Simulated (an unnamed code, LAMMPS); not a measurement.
# Li+ BF4- in propylene carbonate and diethyl carbonate at 400 K (222 atoms): cost and accuracy of settings, part 2 of 3

Aim: see how far forces, energy, pressure and gap of Li+ BF4- in propylene carbonate and diethyl carbonate at 400 K (222 atoms) move when the settings change, and what each change costs. A setting counts as converged where the r.m.s. difference of forces stays under 1 % of the r.m.s. force.

unnamed code; Kohn-Sham DFT, PBE+D4, PAW (set soft_2), plane waves.

The cell: 59 C, 39 O, 106 H, 3 B, 12 F and 3 Li. The network of contacts between molecules at the start is that of the classical potential that made the cell. The density was typed from a rule of thumb and may lie off the real one at this temperature. The Brillouin zone is sampled at Γ only, in a cell whose shortest periodic width is 14 Å.

So far. Step 4 (Cutoff 200 eV): Forces differ from the reference by 796 meV/Å r.m.s., 79 % of their size, far over a tolerance of 1 %; the energy by +2308 meV/atom, the pressure by +1.4 GPa and the gap by +0.025 eV. The setting is coarser than the default on purpose.

### Step 5. Support functions low

The cell is solved in localised support functions.

This step: Kohn-Sham DFT, PBE+D4, PAW (set soft_2), localised support functions (low) (unnamed code).

File input.yaml:

```yaml
crystal:
  lattice:
    - [13.59954, 0.0, 0.0]
    - [0.0, 13.59954, 0.0]
    - [0.0, 0.0, 13.59954]
  atoms:
    [... the 222 atom lines of step 3 ...]
kpoints:
  mp_grid: { grid: [1, 1, 1] }
hamiltonian:
  xc: pbe
  dispersion: d4
scf:
  occupations: { method: fixed }
  eigensolver: { kind: { support_functions: { accuracy: low } } }
  max_iter: 150
output:
  forces: true
  stress: true
  populations: true
  dos:
    method: { smearing: { sigma: 0.15 } }
    de: 0.1
    projected: { site_lists: { B: [B], C: [C], F: [F], H: [H], Li: [Li] } }
  eigenvalues: true
```

Run with:

```
$ dft run input.yaml --threads 4 --pin off --max-ram 8192MiB --backend cpu --events-out ev --progress --plain --runs-dir out
```

Numbers of over 12 decimals in the logs are rounded to 6 here.

Output:

```text
Warning: scf.eigensolver.kind.support_functions: disabling space-group detection — the functions' gradient is summed over unrotated k-points, so no spatial operation reduces the k-mesh or symmetrises the density; time reversal is kept, so that k and −k are solved as one point where they differ and the mesh holds both, and exact exchange and, on two spinor components, a DFT+U term hold to it where the run has them: [...]
settings of this run that can trade accuracy for cost: scf.eigensolver.kind.support_functions; scf.eigensolver.kind.support_functions.accuracy: low [...]
[...]
Crystal: 222 atoms, lattice volume = 2515.201 Å³
Basis set: ecut = 420 eV, 49173 PW (Γ), exchange–correlation on 240×240×240 points (8 copies of the dense FFT grid, shifted against one another)
Bands: 407, of which v1, the nominal top of the filled ones, is band 339 counted from 1 (338 counted from 0)
Symmetry: 1 space group operations
k-points: 1
[...]
SCF iter   1: F=—  HF=-49563.254698 eV  |F-HF|=—  |Δ(HF+E_count)|=         —  Δρ=1.85e-1  dr2=2.19e3  ethr=1.00e-1
[...]
SCF iter  14: F=—  HF=-49417.800141 eV  |F-HF|=—  |Δ(HF+E_count)|=   2.57e-3  Δρ=3.14e-5  dr2=4.93e-5  ethr=2.63e-8  κ⁻¹=1.7e-4(r=7)
SCF iter  15: F=-49417.802284 eV  HF=-49417.802291 eV  |F-HF|=6.89e-6  |Δ(HF+E_count)|=   2.15e-3  Δρ=1.38e-5  dr2=1.41e-5  ethr=7.28e-9
SCF 1 converged in 15 iterations: F = -49417.837478 eV  dr2 = 1.41e-5
[...]
output.dos: on the support functions the solved levels are converged up to 7.260 eV from the Fermi level, so that the curves end at 6.425 eV, below the run's highest bands: a larger scf.n_extra_bands or scf.max_iter (beside forces or a stress its default or more) can extend them
SCF converged after 15 iterations
Stability not checked: this state was not tested for a lower state beside it, because the mixer in use, unlike msr1, does not test its closes by its own steps (another_mixer; see scf.mixing.algorithm and scf.lower_state_search)
Free energy (F): -49417.837478 eV
[...]
Internal energy: -49417.837478 eV  (E = F + TS)
E sigma→0 (E₀):  -49417.837478 eV
Fermi energy:    -1.421166 eV
[...]
Σ components = -49417.837478   (vs F -49417.837478, Δ=0.00e0)
--- Forces (eV/Å), atoms counted from 1 ---
  atom   1  C      0.15465708     0.29096358     3.11938327
  atom   2  C     -0.96419617     2.04741323     1.80499276
  atom   3  O     -0.66861847    -1.78198823     0.38247416
  atom   4  C      0.71496787    -0.19713858    -0.24818203
[...]
atom 222  Li    -0.08339210    -0.13162346    -0.04478086
  max |Σ_I F_I| component: 3.82e-3 eV/Å
--- Stress (GPa, compression-positive) ---
        0.670015      -0.155893       0.352276
       -0.155893       1.175908       0.015125
        0.352276       0.015125       0.406796
  P = ⅓ Tr σ = 0.7509 GPa (7.509 kbar)
--- Band table (eV) ---
[...]
--- Löwdin populations: 222 sites ---
  site symbol       q [e]
     0      C      4.4466
     1      C      4.0253
     2      O      6.2682
[...]
221     Li      2.2053
  spilling = 0.012175 (of n_electrons = 678.000000)
[...]
```

Wall time 4.6 min (4 threads of Arm Neoverse V2, shared host); peak memory 6.8 GiB.

The program notes that the band table was not solved further than the SCF left it, no search for missed states was made and it switched symmetry off.

Keys that differ from the reference: support_functions.accuracy = "low" and scf.max_iter = 150.

Forces differ from the reference by 5.9 meV/Å r.m.s., 0.58 % of their size, within a tolerance of 1 %; the energy by -4.5 meV/atom and the pressure by -0.026 GPa. It took 4.6 min and 15 cycles; the reference's time can't be set against it, since the two runs asked for unlike analyses.

### Step 6. Dispersion off

The dispersion term is taken out, to show its share in the forces. Such a term doesn't depend on the density, so the levels stay.

This step: Kohn-Sham DFT, PBE, PAW (set soft_2), plane waves (unnamed code).

input.yaml, the sections that differ from step 5:

```yaml
hamiltonian:
  xc: pbe
scf:
  occupations: { method: fixed }
output:
  forces: true
  stress: true
  populations: intrinsic
  dos:
    method: { smearing: { sigma: 0.08 } }
    de: 0.1
    projected: { site_lists: { B: [B], C: [C], F: [F], H: [H], Li: [Li] } }
  eigenvalues: true
# crystal, kpoints: as in step 5
```

Output:

```text
[...]
Crystal: 222 atoms, lattice volume = 2515.201 Å³
Basis set: ecut = 420 eV, 49173 PW (Γ), exchange–correlation on 192×192×192 points (8 copies of the dense FFT grid, shifted against one another)
Bands: 561, of which v1, the nominal top of the filled ones, is band 339 counted from 1 (338 counted from 0)
Symmetry: 1 space group operations
[...]
k-points: 1
[...]
SCF iter   1: F=—  HF=-49407.109563 eV  |F-HF|=—  |Δ(HF+E_count)|=         —  Δρ=4.84e-3  dr2=9.10e-1  ethr=1.77e-3  ⟨swp⟩=5.0  Hψ=1950  notcnv=0  defer=219
[...]
SCF iter  10: F=—  HF=-49406.864476 eV  |F-HF|=—  |Δ(HF+E_count)|=   1.07e-7  Δρ=2.58e-6  dr2=1.57e-7  ethr=1.20e-10  ⟨swp⟩=2.0  Hψ=680  notcnv=0  defer=214
SCF iter  11: F=-49406.864476 eV  HF=-49406.864476 eV  |F-HF|=1.61e-8  |Δ(HF+E_count)|=   1.07e-8  Δρ=1.19e-6  dr2=3.47e-8  ethr=1.47e-11  ⟨swp⟩=17.0  Hψ=4136  notcnv=0
SCF 1 converged in 11 iterations: F = -49406.864476 eV  dr2 = 3.47e-8
[...]
SCF converged after 11 iterations
Free energy (F): -49406.864476 eV
[...]
Internal energy: -49406.864476 eV  (E = F + TS)
E sigma→0 (E₀):  -49406.864476 eV
Fermi energy:    -1.421918 eV
[...]
Σ components = -49406.864476   (vs F -49406.864476, Δ=0.00e0)
--- Forces (eV/Å), atoms counted from 1 ---
  atom   1  C      0.15109497     0.29005929     3.12199824
  atom   2  C     -0.95058435     2.06028644     1.80772136
  atom   3  O     -0.66754968    -1.76196876     0.38297838
  atom   4  C      0.72687214    -0.18743272    -0.24609077
[...]
atom 222  Li    -0.07582333    -0.13040927    -0.05568059
  max |Σ_I F_I| component: 1.11e-4 eV/Å
--- Stress (GPa, compression-positive) ---
        1.320047      -0.156409       0.352086
       -0.156410       1.807043       0.018872
        0.352085       0.018871       1.048558
  P = ⅓ Tr σ = 1.3919 GPa (13.919 kbar)
--- Band table (eV) ---
[...]
--- intrinsic populations: 222 sites ---
  site symbol       q [e]
     0      C      4.5239
     1      C      4.0927
     2      O      6.3233
[...]
221     Li      2.2063
  spilling = 0.000000 (of n_electrons = 678.000000)
```

The job ended after 67 s (4 threads; peak memory 3.8 GiB; 4.3 min of CPU time).

Forces differ from the reference by 5.9 meV/Å r.m.s., 0.59 % of their size; the pressure by +0.62 GPa.

### Step 7. Functional PBEsol+D4

PBEsol restores the gradient expansion of exchange for slowly varying densities and usually gives shorter bonds in solids than PBE. Besides, the parameters of the dispersion term change with the functional.

This step: Kohn-Sham DFT, PBEsol+D4, PAW (set soft_2), plane waves (unnamed code).

input.yaml, the sections that differ from step 6:

```yaml
hamiltonian:
  xc: pbesol
  dispersion: d4
output:
  forces: true
  stress: true
  populations: true
  dos:
    method: { smearing: { sigma: 0.15 } }
    de: 0.1
    projected: { site_lists: { B: [B], C: [C], F: [F], H: [H], Li: [Li] } }
  eigenvalues: true
# crystal, kpoints, scf: as in step 6
```

Output:

```text
[...]
Crystal: 222 atoms, lattice volume = 2515.201 Å³
Basis set: ecut = 420 eV, 49173 PW (Γ), exchange–correlation on 192×192×192 points (8 copies of the dense FFT grid, shifted against one another)
Bands: 561, of which v1, the nominal top of the filled ones, is band 339 counted from 1 (338 counted from 0)
Symmetry: 1 space group operations
[...]
k-points: 1
[...]
SCF iter   1: F=—  HF=-48770.731758 eV  |F-HF|=—  |Δ(HF+E_count)|=         —  Δρ=7.60e-3  dr2=1.41e0  ethr=1.77e-3  ⟨swp⟩=5.0  Hψ=1961  notcnv=0  defer=219
[...]
SCF iter  10: F=—  HF=-48770.392382 eV  |F-HF|=—  |Δ(HF+E_count)|=   3.86e-7  Δρ=3.22e-6  dr2=2.51e-7  ethr=1.98e-10  ⟨swp⟩=2.0  Hψ=682  notcnv=0  defer=214
SCF iter  11: F=-48770.392382 eV  HF=-48770.392382 eV  |F-HF|=1.34e-9  |Δ(HF+E_count)|=   4.95e-8  Δρ=1.21e-6  dr2=3.95e-8  ethr=1.47e-11  ⟨swp⟩=17.0  Hψ=4213  notcnv=0
SCF 1 converged in 11 iterations: F = -48770.392382 eV  dr2 = 3.95e-8
[...]
SCF converged after 11 iterations
Free energy (F): -48770.392382 eV
[...]
Internal energy: -48770.392382 eV  (E = F + TS)
E sigma→0 (E₀):  -48770.392382 eV
Fermi energy:    -1.438937 eV
[...]
Σ components = -48770.392382   (vs F -48770.392382, Δ=0.00e0)
--- Forces (eV/Å), atoms counted from 1 ---
  atom   1  C     -0.12564811     0.16751624     3.15533701
  atom   2  C     -0.75244174     1.85997622     1.98990606
  atom   3  O     -0.89790533    -1.71063202     0.24085908
  atom   4  C      0.80348726    -0.23337460    -0.23369190
[...]
atom 222  Li    -0.09320666    -0.13609869    -0.06300000
  max |Σ_I F_I| component: 1.68e-4 eV/Å
--- Stress (GPa, compression-positive) ---
       -0.107623      -0.293367       0.294371
       -0.293368       0.459319       0.123587
        0.294370       0.123587      -0.274335
  P = ⅓ Tr σ = 0.0258 GPa (0.258 kbar)
--- Band table (eV) ---
[...]
--- Löwdin populations: 222 sites ---
  site symbol       q [e]
     0      C      4.4653
     1      C      4.0405
     2      O      6.2634
[...]
221     Li      2.2088
  spilling = 0.011793 (of n_electrons = 678.000000)
```

The job ended after 73 s (4 threads; peak memory 3.8 GiB).

Forces differ from the reference by 136 meV/Å r.m.s., 13 % of their size; the pressure by -0.75 GPa and the gap by -0.016 eV.

### Step 8. The ladder side by side

Each row is set against the plane-wave reference (Kohn-Sham DFT, PBE+D4, PAW (set soft_2), plane waves; r.m.s. force component 1.01 eV/Å). Energies are set beside the reference only for runs with its functional, potentials and electron count. The program adds a Pulay correction for the finite basis to its stress, so pressure follows the cutoff otherwise than in a code without one. Times are for 4 threads of Arm Neoverse V2, shared host. The reference's time includes grids, which some other runs skip.

```tsv
run	Δ force, r.m.s. (meV/Å)	share of r.m.s. force (%)	Δ energy (meV/atom)	Δ pressure (GPa)	Δ gap (eV)	cycles	time	host memory (GiB)
reference	-	-	-	-	-	11	70 s	3.8
cutoff 200 eV	796	78.8	2308	1.36	0.0247	11	30 s	1.5
support functions low	5.88	0.582	-4.49	-0.0259	-0.0033	15	4.6 min	6.8
dispersion off	5.95	0.589	-	0.615	0	11	67 s	3.8
functional PBEsol+D4	136	13.4	-	-0.751	-0.0159	11	73 s	3.8
```

### Step 9. The reference in detail

With the settings judged, the reference run is read for its physics.

Neighbours are counted within 1.34 Å (H-C), 1.85 Å (C-C), 1.73 Å (C-O), 2.48 Å (O-Li), 1.72 Å (F-B), 2.33 Å (F-Li).

Length of the force by element and coordination:

```tsv
element	coordination	atoms	mean length of the force (eV/Å)	spread	least	most
B	all	3	1.67	0.235	1.34	1.87
C	all	59	2.15	0.894	0.67	4.33
C	3	13	1.93	1.03	0.778	3.74
C	4	46	2.22	0.841	0.67	4.33
F	all	12	1.72	0.996	0.459	3.83
F	1	6	1.55	0.542	0.831	2.35
F	2	5	1.76	1.36	0.459	3.83
F	3	1	2.58	0	2.58	2.58
H	all	106	1.05	0.539	0.179	2.95
Li	all	3	0.286	0.162	0.163	0.514
Li	4	2	0.171	0.0087	0.163	0.180
Li	5	1	0.514	0	0.514	0.514
O	all	39	1.79	0.889	0.371	3.80
O	1	7	1.52	0.682	0.822	2.76
O	2	32	1.85	0.918	0.371	3.80
```

Löwdin charges by element and coordination (they lack the spilled electrons, 0.037 e an atom on average):

```tsv
element	coordination	atoms	mean charge (e)	spread	least	most
B	all	3	0.879	0.0058	0.873	0.886
C	all	59	-0.0074	0.427	-0.494	0.735
C	3	13	0.705	0.0169	0.678	0.735
C	4	46	-0.209	0.223	-0.494	0.109
F	all	12	-0.382	0.0141	-0.404	-0.345
F	1	6	-0.381	0.0061	-0.388	-0.373
F	2	5	-0.380	0.0194	-0.404	-0.345
F	3	1	-0.398	0	-0.398	-0.398
H	all	106	0.195	0.0173	0.159	0.233
Li	all	3	0.789	0.0179	0.765	0.807
Li	4	2	0.801	0.0062	0.795	0.807
Li	5	1	0.765	0	0.765	0.765
O	all	39	-0.319	0.0763	-0.467	-0.223
O	1	7	-0.426	0.0288	-0.467	-0.377
O	2	32	-0.296	0.0623	-0.452	-0.223
```

Density of states as counts of states in windows of 1 eV (from the Fermi level), total and the larger projections:

```tsv
from (eV)	to (eV)	total	C p	H s	F p
-10	-9	24.7	6.1	3.5	0.0
-9	-8	15.5	3.6	3.4	0.0
-8	-7	32.4	10.6	4.4	3.1
-7	-6	50.7	17.7	5.7	3.4
-6	-5	50.8	13.3	4.5	11.0
-5	-4	51.3	23.2	7.4	2.1
-4	-3	84.3	32.8	14.6	12.1
-3	-2	74.9	25.7	13.5	17.7
-2	-1	75.4	15.9	10.2	16.6
-1	0	43.8	6.4	4.2	0.5
0	1	0.9	0.1	0.0	0.0
1	4	0.0	0.0	0.0	0.0
4	5	4.0	1.9	0.2	0.0
```

With fixed occupations the program's Fermi level is the highest filled level; weight inside the gap is the broadening of levels at its edges.

Between -26 and -10 eV lie 167 more states.

Not all projections were asked for or kept, so they needn't add up to the total.

The levels nearest the highest filled one (over half full), pooled over k-points and spins:

```tsv
level less the highest filled one (eV)	occupation
-0.452	2
-0.336	2
-0.310	2
-0.275	2
-0.0789	2
0	2
4.92	0
4.92	0
5.10	0
5.19	0
5.24	0
5.26	0
```

Electrostatic potential energy in the bc plane at fractional x = 0.223, with atoms of O and C and H and B and F and Li within 0.2 Å of it. With pseudopotentials it is smooth inside the atoms' cores, unlike the true potential.

Ten even steps from '0' (-33 eV) to '9' (6 eV), each cell a mean:
```
863378875689999999999999999999999999999
963378899999999999999999999999999999999
998899999999999999999999999999999999999
999999999999999999999999999999999999999
999997789997579999999999999999999989999
999950017785248999999988999999999989999
999972137788889999999999999999999999999
998888888899999999999999999999999999999
986357899999999999999999999999999999999
986457899999999999999987899999999998999
998888546999999999999985589999999853378
359996000788412799999998899999998700024
007998424768412799999998889999996542340
358889998889999999999999866899986588885
874358986689999999999999855888899999999
861027997799999999999999998865689999999
987678999999986899999999999876788999999
999999999999953799998777768999853687789
999999999988635889986101215999975651158
999999999802413666775000568999999851158
999999999867866100466556899999999987789
999999999999997201588999999999999999999
999999998899997037899999999999999999999
988889973489998579999999999999999999999
```
Columns run along b (13.6 Å; values clipped at the 3rd and 97th percentile), rows up along c (13.6 Å). Atoms in or near the plane, at fractional coordinates: O at (0.15, 0.74), C at (0.42, 0.12), C at (0.56, 0.19), H at (0.26, 0.17), H at (0.39, 0.04), B at (0.91, 0.51), F at (0.00, 0.47), F at (0.18, 0.50), Li at (0.07, 0.35).

(Part 2 of 3 ends here.)

[Logs are printed without paths, hosts, clocks, repeated set-up lines and the standing remarks that a program may print on its own settings, such as how far it seeks lower states.]

[Hosts, paths, dates, database ids (printed as entryN), source tags and the programs' standing remarks are cut or masked in the printed files.]
